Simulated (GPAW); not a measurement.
# STM contrast on TiSi2As4 monolayer

Aim: Tersoff-Hamann images of TiSi2As4 monolayer at several biases.

Calculated with GPAW 26.7.0; GPAW, PAW setups; layer in a repeated cell with vacuum, relaxation of atoms and in-plane cell, in the first sound run; inputs show where later runs differ.

## 1. Set-up

The cell holds 7 atoms: 4 As, 2 Si and 1 Ti. Cell: a = 3.630 Å, b = 3.630 Å, c = 23.095 Å, α = 90.0°, β = 90.0°, γ = 120.0°. Vacuum lies along c.

## 2. Relaxation

The atoms are relaxed first, since the surface dipole, and with it the work function, follows the positions of the outer layers.

Input file run.py:

```python
import json
import numpy as np
from ase import Atoms
from ase.filters import FrechetCellFilter
from ase.optimize import BFGS
from gpaw import GPAW, PW

slab = Atoms(
    ['As', 'Si', 'As', 'Ti', 'As', 'Si', 'As'],
    positions=[
        [0.00000, 0.00000, 7.00000],
        [-0.00000, 2.09578, 7.76197],
        [-0.00000, 2.09578, 9.99197],
        [0.00000, 0.00000, 11.54754],
        [-0.00000, 2.09578, 13.10311],
        [-0.00000, 2.09578, 15.33311],
        [0.00000, 0.00000, 16.09508]],
    cell=[[3.63, 0.0, 0.0], [-1.815, 3.14367, 0.0], [0.0, 0.0, 23.0951]],
    pbc=[True, True, True])

slab.calc = GPAW(mode=PW(600), xc='PBE', kpts={'size': (9, 9, 1), 'gamma': True},
                 occupations={'name': 'fermi-dirac', 'width': 0.05}, nbands='200%',
                 convergence={'density': 1e-05}, maxiter=200,
                 symmetry={'tolerance': 1e-3}, txt='slab.txt')
result = {}
# The in-plane cell is free; stress needs a cell that repeats along all three vectors
path = []
opt = BFGS(FrechetCellFilter(slab, mask=[1, 1, 0, 0, 0, 1]), maxstep=0.2)
opt.attach(lambda: path.append((slab.get_potential_energy(), slab.positions.tolist(), slab.get_forces().tolist())))
result['relaxed'] = bool(opt.run(fmax=0.02, steps=45))
result['path'] = path
result['cell'] = slab.cell.tolist()
print('in-plane lattice', slab.cell.cellpar().round(4)[[0, 1, 5]])
energy = slab.get_potential_energy()
fermi = slab.calc.get_fermi_level()
v = slab.calc.get_electrostatic_potential().mean((0, 1)) - fermi
n = slab.calc.get_pseudo_density().mean((0, 1))
L = slab.cell[2, 2]
z = np.arange(len(v)) * L / len(v)
low, high = slab.positions[:, 2].min(), slab.positions[:, 2].max()
below, above = np.interp([low - 4.8, high + 4.8], z, v)
slopes = [np.interp(x, z, np.gradient(v, z)) for x in (low - 4.8, high + 4.8)]
eps = np.array([[slab.calc.get_eigenvalues(k, s) for k in range(len(slab.calc.get_ibz_k_points()))]
                for s in range(slab.calc.get_number_of_spins())]) - fermi
top, bottom = eps[eps < 0].max(), eps[eps > 0].min()
dipole = slab.get_dipole_moment()[2]
print(f'energy {energy:.4f} eV, Fermi level {fermi:.4f} eV, dipole {dipole:.5f} e A')
print(f'potential 4.8 A off the faces, from the Fermi level: lower {below:.4f} eV, upper {above:.4f} eV')
print(f'slope of the potential there: lower {slopes[0]:.5f}, upper {slopes[1]:.5f} eV/A')
print(f'nearest levels on the mesh: {top:.4f} and {bottom:.4f} eV')
print('magnetic moment', round(slab.get_magnetic_moment(), 3))
result.update(energy=energy, fermi=fermi, dipole=dipole, below=below, above=above, slopes=slopes, edges=[top, bottom],
              z=z.tolist(), v=v.tolist(), n=n.tolist(), positions=slab.positions.tolist(),
              forces=slab.get_forces(apply_constraint=False).tolist(), moments=slab.get_magnetic_moments().tolist())
json.dump(result, open('result.json', 'w'))
```

Run with:

```sh
OMP_NUM_THREADS=1 OPENBLAS_NUM_THREADS=1 python run.py
```

Log:

```text
Step          Energy          fmax
BFGS:    0      -36.012372        3.438909
BFGS:    1      -36.550142        2.867963
BFGS:    2      -37.457537        1.017306
BFGS:    3      -37.487027        0.679571
BFGS:    4      -37.540326        0.500894
BFGS:    5      -37.588815        0.517918
BFGS:    6      -37.626573        0.402835
BFGS:    7      -37.640903        0.282844
BFGS:    8      -37.646010        0.134423
BFGS:    9      -37.647755        0.127678
BFGS:   10      -37.648616        0.117159
BFGS:   11      -37.649944        0.101112
BFGS:   12      -37.652020        0.135734
BFGS:   13      -37.654126        0.109790
BFGS:   14      -37.655023        0.044691
BFGS:   15      -37.655256        0.006857
in-plane lattice [  3.7082   3.7082 120.    ]
energy -37.6510 eV, Fermi level 0.7947 eV, dipole -0.00055 e A
potential 4.8 A off the faces, from the Fermi level: lower 5.0588 eV, upper 5.0598 eV
slope of the potential there: lower -0.00046, upper -0.00009 eV/A
nearest levels on the mesh: -0.1457 and 0.0236 eV
magnetic moment 0.0
```

Elapsed: 21 min, on 1 thread of Intel Xeon at 2.60GHz (Ice Lake), shared host; peak memory 0.81 GiB.

Numbers from this step:

* dipole along the normal: -5.51e-4 e·Å
* levels nearest the Fermi level on the mesh: -0.1457, 0.02357 eV from the Fermi level

Table of electrostatic potential energy of an electron (without an applied field's), less the Fermi level, planar mean by z:

z (Å), electrostatic potential energy of an electron (without an applied field's), less the Fermi level, planar mean (eV) and a bar from the least value:
```
      0.0        5.1 ##############################
      0.5        5.1 ##############################
      1.0        5.1 ##############################
      1.5        5.1 ##############################
      2.0        5.1 ##############################
      2.5        5.1 ##############################
      3.0        5.1 ##############################
      3.5        5.1 ##############################
      4.0        5.0 ##############################
      4.5        4.9 ##############################
      5.0        4.6 #############################
      5.5        3.1 ###########################
      6.0       -2.3 ##################
      6.5      -12.9 #
      7.0      -10.5 #####
      7.5      -10.5 #####
      8.0       -7.0 ###########
      8.5        0.4 ######################
      9.0        2.1 #########################
      9.5       -2.5 ##################
     10.0      -11.7 ###
     10.5       -6.7 ###########
     11.0       -5.5 #############
     11.5      -11.9 ###
     12.0       -6.7 ###########
     12.5       -5.5 #############
     13.0      -12.1 ###
     13.5       -4.3 ###############
     14.0        1.8 #########################
     14.5        1.1 ########################
     15.0       -5.3 #############
     15.5      -10.8 #####
     16.0       -9.7 ######
     16.5      -13.7 
     17.0       -4.1 ###############
     17.5        2.5 ##########################
     18.0        4.4 #############################
     18.5        4.9 ##############################
     19.0        5.0 ##############################
     19.5        5.1 ##############################
     20.0        5.1 ##############################
     20.5        5.1 ##############################
     21.0        5.1 ##############################
     21.5        5.1 ##############################
     22.0        5.1 ##############################
     22.5        5.1 ##############################
     23.0        5.1 ##############################
```

The pseudo valence density, planar mean oscillates, so the rows of the table below give means over windows of 1 Å about each position, cut where the curve ends. Its maxima inside the range that stand out by 2 % of the span (Å: e/Å³): 6.2: 0.252, 7.2: 0.377, 9.6: 0.239, 11.5: 1.01, 13.5: 0.239, 15.9: 0.377, 16.9: 0.252. Its minima: 6.5: 0.179, 8.7: 0.124, 10.1: 0.165, 13.0: 0.165, 14.4: 0.124, 16.6: 0.179.

The pseudo valence density, planar mean by z; means over each step:

| z (Å) | pseudo valence density, planar mean (e/Å³) |
| --- | --- |
| 2 | 6.4e-6 |
| 3 | 1.1e-4 |
| 4 | 0.00178 |
| 5 | 0.0284 |
| 6 | 0.186 |
| 7 | 0.300 |
| 8 | 0.187 |
| 9 | 0.152 |
| 10 | 0.223 |
| 11 | 0.552 |
| 12 | 0.617 |
| 13 | 0.232 |
| 14 | 0.161 |
| 15 | 0.175 |
| 16 | 0.307 |
| 17 | 0.195 |
| 18 | 0.0368 |
| 19 | 0.00230 |
| 20 | 1.4e-4 |
| 21 | 8.3e-6 |

The relaxation lowered the energy of the cell by 1.64 eV (energies extrapolated to zero smearing; the optimiser's log prints free energies). The largest force left on a free atom is 0.0069 eV/Å.

(Continued in part 2 of 2.)

[Logs are printed without paths, hosts, clocks, repeated set-up lines and the standing remarks that a program may print on its own settings, such as how far it seeks lower states.]

[Hosts, paths, dates, database ids (printed as entryN), source tags and the programs' standing remarks are cut or masked in the printed files.]
